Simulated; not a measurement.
# A low-energy model for CsCrCl3 (cubic perovskite) (Pm-3m): bands, U and J

How strongly is the local Coulomb interaction screened in CsCrCl3 (cubic perovskite) (Pm-3m)?

Main program and level: unnamed code; non-magnetic LDA, then constrained RPA, plane waves, PAW.

The structure was built from a prototype and need not be the compound's stable phase.

## Step 1: Starting point

It takes space group Pm-3m (No. 221, cubic). Conventional cell: a = 4.717 Å, b = 4.717 Å, c = 4.717 Å, α = 90.00°, β = 90.00°, γ = 90.00°. Nearest to Cs lie 12 Cl at 3.34 Å. Nearest to Cr lie 6 Cl at 2.36 Å. Nearest to Cl lie 2 Cr at 2.36 Å and 4 Cs at 3.34 Å. Farther neighbours and most contacts between anions are not listed.

The structure was relaxed with LDA. The structure type comes from a generator and need not be one that this composition takes. The structure was generated from a model, not taken from a measurement. The runs that relaxed it are not among those shown. The program's search for lower electronic states was switched off, so nothing shows that the state found is the lowest. Spin-orbit coupling is left out unless a step names it. The default PAW set here is soft_2. Its files were made with PBE.

## Step 2: LDA bands and orbital weights

This step: DFT, LDA, plane waves, PAW.

Contents of input.yaml:

```yaml
crystal:
  lattice:
    - [0.0, -4.7167821, 0.0]
    - [0.0, 0.0, 4.7167821]
    - [-4.7167821, 0.0, 0.0]
  atoms:
    - { symbol: Cs, position: [0.0, 0.0, 0.0] }
    - { symbol: Cr, position: [0.5, 0.5, 0.5] }
    - { symbol: Cl, position: [0.5, 0.5, 0.0] }
    - { symbol: Cl, position: [0.5, 0.0, 0.5] }
    - { symbol: Cl, position: [0.0, 0.5, 0.5] }
kpoints:
  mp_grid: { grid: [6, 6, 6] }
  band_path:
    path:
      - [[0.0, 0.0, 0.0], [0.0, 0.5, 0.0], [0.5, 0.5, 0.0], [0.0, 0.0, 0.0], [0.5, 0.5, 0.5], [0.0, 0.5, 0.0]]
      - [[0.5, 0.5, 0.5], [0.5, 0.5, 0.0]]
    npoints: 10
hamiltonian:
  xc: lda
scf:
  occupations: { method: gaussian, width: 0.08 }
  n_extra_bands: 19
  max_iter: 150
  lower_state_search: "off"
output:
  eigenvalues: true
  forces: true
  stress: true
  fatbands: true
  write_density: true
  write_potential: true
  elf: true
  volumetric_format: npy
```

Command:

```console
$ dft run input.yaml --threads 4 --pin off --max-ram 9216MiB --backend cpu --events-out ev --progress --plain --runs-dir out
```

Numbers of over 12 decimals in the logs are rounded to 6 here.

The log of the run:

```text
scf.n_extra_bands = 19 over 22 filled bands (N_el = 44.0): the run solves 41 bands
Engine: dft, aarch64-unknown-linux-gnu
Pseudopotentials: kind: paw
Pseudopotential: Cs, paw, valence charge 9, recommended cutoff 420 eV (normal), Cs.paw
Pseudopotential: Cr, paw, valence charge 14, recommended cutoff 420 eV (normal), Cr.paw
Pseudopotential: Cl, paw, valence charge 7, recommended cutoff 420 eV (normal), Cl.paw
Functional definition: SPW92
  exchange = slater_x
  correlation = pw_c
Crystal: 5 atoms, lattice volume = 104.939 Å³
Basis set: ecut = 420 eV, 2103 PW (Γ)
Bands: 41, of which v1, the nominal top of the filled ones, is band 22 counted from 1 (21 counted from 0)
Symmetry: 48 space group operations
Space group: Pm-3m (ITA 221), of the structure as read, at distance tolerance 4.7e-5 Å
k-points: 20 of 216
Non-local potential: Cs, projectors of the file, l = 0: 3, l = 1: 2, l = 2: 2, l = 3: 2
Non-local potential: Cr, projectors of the file, l = 0: 3, l = 1: 2, l = 2: 3, l = 3: 1
Non-local potential: Cl, projectors of the file, l = 0: 2, l = 1: 2, l = 2: 2
PAW form: soft (Blöchl's): semilocal exchange-correlation on the pseudo side does not see the compensation charge
PAW frozen core: Cs, regenerated for the run's functional, and the local potential with it (the file was generated under x = pbe(κ = 0.804, μ = 0.219515), c = pbe(β = 0.066725))
PAW frozen core: Cr, regenerated for the run's functional, and the local potential with it (the file was generated under x = pbe(κ = 0.804, μ = 0.219515), c = pbe(β = 0.066725))
PAW frozen core: Cl, regenerated for the run's functional, and the local potential with it (the file was generated under x = pbe(κ = 0.804, μ = 0.219515), c = pbe(β = 0.066725))
PAW one-centre angular grid: Cs, 194 points (default); XC on 64 Gauss nodes
PAW one-centre angular grid: Cr, 590 points (default); XC on 64 Gauss nodes
PAW one-centre angular grid: Cl, 110 points (default); XC on 64 Gauss nodes
Initial density: superposition of atomic densities (neutral atoms: chi_scale 0, normalization atom), corrected by the library's trained network
Initial wavefunctions: pseudopotential atomic-orbital guess
Functional: x = slater, c = lda
SCF iter   1: F=—  HF=-11965.349784 eV  |F-HF|=—  |Δ(HF+E_count)|=         —  Δρ=1.05e-2  dr2=6.17e-2  ethr=1.77e-3  ⟨swp⟩=6.0  Hψ=3818  notcnv=0  defer=114
preconditioner: auto → Resta (q_TF=auto, 2.360 Å⁻¹)  ε∞=3.2  [insulator: Δε(μ)=0.085 eV  Ē_g=14.582 eV  σ=0.080 eV  W_gap=0.53  n_scr=26 (ndim 8)  ℏωp=21.7 eV  f_vac=0.005  D(μ)=7.39/eV (n_scr^D=80)  ε∞_Penn≈3.2]
SCF iter   2: F=—  HF=-11965.336996 eV  |F-HF|=—  |Δ(HF+E_count)|=   1.28e-2  Δρ=5.09e-3  dr2=1.77e-2  ethr=1.40e-4  ⟨swp⟩=1.5  Hψ=1041  notcnv=0  defer=159
preconditioner: auto → Kerker (q_TF=auto, 2.360 Å⁻¹)  [metal: Δε(μ)=0.078 eV  Ē_g=14.597 eV  σ=0.080 eV  W_gap=0.48  n_scr=26 (ndim 8)  ℏωp=21.7 eV  f_vac=0.005  D(μ)=7.56/eV (n_scr^D=80)]
SCF iter   3: F=—  HF=-11965.332561 eV  |F-HF|=—  |Δ(HF+E_count)|=   4.43e-3  Δρ=6.48e-4  dr2=4.26e-4  ethr=4.01e-5  ⟨swp⟩=2.6  Hψ=940  notcnv=0  defer=159
SCF iter   4: F=—  HF=-11965.332486 eV  |F-HF|=—  |Δ(HF+E_count)|=   7.49e-5  Δρ=1.13e-4  dr2=2.16e-5  ethr=9.68e-7  ⟨swp⟩=1.9  Hψ=766  notcnv=0  defer=159
SCF iter   5: F=—  HF=-11965.332479 eV  |F-HF|=—  |Δ(HF+E_count)|=   7.35e-6  Δρ=5.23e-5  dr2=7.99e-6  ethr=4.91e-8  ⟨swp⟩=2.1  Hψ=857  notcnv=0  defer=159
SCF iter   6: F=—  HF=-11965.332477 eV  |F-HF|=—  |Δ(HF+E_count)|=   1.55e-6  Δρ=2.48e-5  dr2=1.40e-6  ethr=1.82e-8  ⟨swp⟩=1.9  Hψ=733  notcnv=0  defer=159
SCF iter   7: F=—  HF=-11965.332477 eV  |F-HF|=—  |Δ(HF+E_count)|=   5.77e-7  Δρ=7.18e-6  dr2=1.56e-7  ethr=3.18e-9  ⟨swp⟩=2.2  Hψ=1053  notcnv=0  defer=159
SCF iter   8: F=-11965.332477 eV  HF=-11965.332477 eV  |F-HF|=2.83e-9  |Δ(HF+E_count)|=   6.54e-8  Δρ=2.10e-6  dr2=5.54e-9  ethr=2.27e-10  ⟨swp⟩=14.5  Hψ=5424  notcnv=0
SCF 1 converged in 8 iterations: F = -11965.332477 eV  dr2 = 5.54e-9
  greatest PAW one-centre occupation: 1.000 electrons in one spin orbital (limit 2), on the Cr atom at site 1 (counted from 0), in its partial waves of l = 0
NSCF: frozen V_eff on 62 k-points
SCF converged after 8 iterations
Free energy (F): -11965.332477 eV
Harris-Foulkes:  -11965.332477 eV  (|F-HF|=2.83e-9)
Internal energy: -11965.307897 eV  (E = F + TS)
E sigma→0 (E₀):  -11965.320187 eV
Entropy (-TS):   -0.024580 eV (-4.916 meV/atom)
Fermi energy:    8.869691 eV
--- Per-component energies (eV) ---
  E_band       = -291.023211
  E_kinetic    = 976.252881
  E_local      = -2998.252129  (includes V_loc(G=0)·N_el)
  E_nonlocal   = 210.292928
  E_hartree    = 1226.120521
  E_xc         = -631.016055
  E_vxc        = -671.183668  (∫ρ·V_xc dr)
  E_paw        = -7921.498897  (= ΣΔE_a)
  E_vpaw       = -260.372483  (= ΣTr[D̂ρ^β])
  E_aug_tail   = 0.000665  (compensation charges beyond the density's cutoff)
  E_ewald      = -2828.414969
  E_core_change = 1.207156  (= ΣΔE_core)
  E_smearing   = -0.024580  (= −TS)
  E_closure    = 0.000000  (closes the sum)
  Σ components = -11965.332477   (vs F -11965.332477, Δ=0.00e0)
--- Forces (eV/Å), atoms counted from 1 ---
  atom   1  Cs     0.00000000    -0.00000000     0.00000000
  atom   2  Cr    -0.00000000     0.00000000    -0.00000000
  atom   3  Cl    -0.00000000     0.00000000    -0.00000000
  atom   4  Cl    -0.00000000     0.00000000     0.00000000
  atom   5  Cl    -0.00000000     0.00000000     0.00000000
  max |Σ_I F_I| component: 1.18e-28 eV/Å
--- Stress (GPa, compression-positive) ---
        0.224785       0.000000       0.000000
       -0.000000       0.224785       0.000000
        0.000000       0.000000       0.224785
  P = ⅓ Tr σ = 0.2248 GPa (2.248 kbar)
--- Band table (eV; the first three rows and the last of 20) ---
  k-point 0: bands = [... 18 lower, 5.7541, 5.7541, 7.8123, 7.8123, 7.8123, 8.6312, 8.6312, 11.7784, ... 15 higher]
  k-point 1: bands = [... 18 lower, 5.5875, 5.5875, 7.8270, 8.1340, 8.1340, 8.6356, 9.0139, 12.1419, ... 15 higher]
  k-point 2: bands = [... 18 lower, 5.2869, 5.2869, 7.8567, 8.6426, 8.6813, 8.6813, 9.4745, 13.0718, ... 15 higher]
  k-point 19: bands = [... 18 lower, 5.8819, 5.8819, 9.3322, 9.3322, 9.3322, 11.6103, 11.6103, 12.8430, ... 15 higher]
```

It took 3.7 s on 4 threads of Arm Neoverse V2, shared host; peak memory 0.47 GiB; 13 s of CPU time.

The column dr2 measures how far the density is from self-consistency, as an energy; F and HF (Harris–Foulkes) agree once it is small.

This step gave:

| Property | Result |
| --- | --- |
| pressure | 0.2248 GPa |

The electronic bands at the labelled points (eV, zero at the Fermi level):

| point | band 18 | band 19 | band 20 | band 21 | band 22 | band 23 | band 24 | band 25 |
| --- | --- | --- | --- | --- | --- | --- | --- | --- |
| Γ | -3.12 | -3.12 | -3.12 | -1.06 | -1.06 | -1.06 | -0.24 | -0.24 |
| halfway | -4.04 | -3.43 | -3.43 | -1.03 | -0.45 | -0.45 | -0.23 | 0.41 |
| X | -4.38 | -3.74 | -3.74 | -1.00 | -0.22 | 0.06 | 0.06 | 0.75 |
| halfway | -4.19 | -3.94 | -3.44 | -0.43 | 0.06 | 0.07 | 0.15 | 1.65 |
| M | -3.84 | -3.84 | -3.02 | 0.06 | 0.06 | 0.14 | 0.34 | 2.73 |
| halfway | -3.88 | -3.86 | -3.40 | -0.47 | -0.41 | -0.22 | 0.03 | 1.09 |
| Γ | -3.12 | -3.12 | -3.12 | -1.06 | -1.06 | -1.06 | -0.24 | -0.24 |
| halfway | -3.55 | -3.54 | -3.54 | -0.22 | -0.15 | -0.15 | 1.08 | 1.08 |
| R | -2.99 | -2.99 | -2.99 | 0.46 | 0.46 | 0.46 | 2.74 | 2.74 |
| halfway | -3.69 | -3.53 | -3.41 | -0.13 | 0.17 | 0.20 | 1.03 | 1.85 |
| X | -4.38 | -3.74 | -3.74 | -1.00 | -0.22 | 0.06 | 0.06 | 0.75 |
| jump to R | -2.99 | -2.99 | -2.99 | 0.46 | 0.46 | 0.46 | 2.74 | 2.74 |
| halfway | -3.47 | -3.47 | -3.01 | 0.23 | 0.23 | 0.40 | 1.31 | 2.74 |
| M | -3.84 | -3.84 | -3.02 | 0.06 | 0.06 | 0.14 | 0.34 | 2.73 |

Of the projections kept (Cr 3d, Cl 3p), the largest for each band there; the rest of the weight can lie on other orbitals:

| point | band 18 | band 19 | band 20 | band 21 | band 22 | band 23 | band 24 | band 25 |
| --- | --- | --- | --- | --- | --- | --- | --- | --- |
| Γ | Cl 3p 0.94 | Cl 3p 0.94 | Cl 3p 0.94 | Cr 3d 0.96 | Cr 3d 0.96 | Cr 3d 0.96 | Cr 3d 0.87 | Cr 3d 0.87 |
| X | Cl 3p 0.76 | Cl 3p 0.99 | Cl 3p 0.99 | Cr 3d 0.97 | Cr 3d 0.89 | Cr 3d 0.84 | Cr 3d 0.84 | Cr 3d 0.69 |
| M | Cl 3p 0.87 | Cl 3p 0.87 | Cl 3p 0.99 | Cr 3d 0.85 | Cr 3d 0.85 | Cr 3d 0.82 | Cr 3d 0.84 | Cr 3d 0.65 |
| Γ | Cl 3p 0.94 | Cl 3p 0.94 | Cl 3p 0.94 | Cr 3d 0.96 | Cr 3d 0.96 | Cr 3d 0.96 | Cr 3d 0.87 | Cr 3d 0.87 |
| R | Cl 3p 1.00 | Cl 3p 1.00 | Cl 3p 1.00 | Cr 3d 0.81 | Cr 3d 0.81 | Cr 3d 0.81 | Cr 3d 0.65 | Cr 3d 0.65 |
| X | Cl 3p 0.76 | Cl 3p 0.99 | Cl 3p 0.99 | Cr 3d 0.97 | Cr 3d 0.89 | Cr 3d 0.84 | Cr 3d 0.84 | Cr 3d 0.69 |

Electrostatic potential energy in the ac plane at fractional y = 0.500, with atoms of Cr and Cl within 0.2 Å of it. With pseudopotentials it is smooth inside the atoms' cores, unlike the true potential.

Ten even steps from '_' (-47 eV) to '@' (12 eV), each cell a mean:
```
@@@@@@@@%%==____..**@@@@@@@@
@@@@@@@@@@##==--++%%@@@@@@@@
@@@@@@@@@@@@%%%%%%@@@@@@@@@@
%%@@@@@@@@%%####%%@@@@@@@@%%
--++%%@@%%**==--++##@@@@##==
__..++%%##==::::::++%%%%==__
__..++%%**--::::::==%%##--__
..--##%%%%++--::--**%%%%++::
**##@@@@@@##**++**%%@@@@%%##
@@@@@@@@@@@@%%%%%%@@@@@@@@@@
@@@@@@@@@@%%****##@@@@@@@@@@
@@@@@@@@%%++::..--##@@@@@@@@
@@@@@@@@%%--____..++@@@@@@@@
```
Columns run along a (4.7 Å; values clipped at the 3rd and 97th percentile), rows up along c (4.7 Å). Atoms in or near the plane, at fractional coordinates: Cr at (0.50, 0.50), Cl at (0.50, 0.00), Cl at (0.00, 0.50).

Valence density in the ac plane at fractional y = 0.500, with atoms of Cr and Cl within 0.2 Å of it. It is the smooth field of the valence electrons, not physical close to the nuclei.

Ten steps, logarithmic in the rise over the least value, from '_' (0 e/Å³) to '@' (19 e/Å³), each cell a mean:
```
______..--==========::______
________::--======--..______
..______..::::--::....____..
::::........::::::......::::
====--....--++**++::..::--==
======::::**%%@@##==::--====
::====::::**@@@@%%==::--====
====--::::==####**--::::====
----::....::--==--......::--
......__....::::::....__....
________..::--==--::..______
______..::========--..______
______..--====::====::______
```
Columns run along a (4.7 Å), rows up along c (4.7 Å). Atoms in or near the plane, at fractional coordinates: Cr at (0.50, 0.50), Cl at (0.50, 0.00), Cl at (0.00, 0.50).

(Continued in part 2 of 3.)

[Paths, hosts, dates, memory and timing lines, banners, echoed tables and standing remarks are left out of the program output.]

[Logs are printed without paths, hosts, clocks, repeated set-up lines and the standing remarks that a program may print on its own settings, such as how far it seeks lower states.]

[Runs of the session that timed out or met a known fault of the program may be left out.]

[Hosts, paths, dates, database ids (printed as entryN), source tags and the programs' standing remarks are cut or masked in the printed files.]
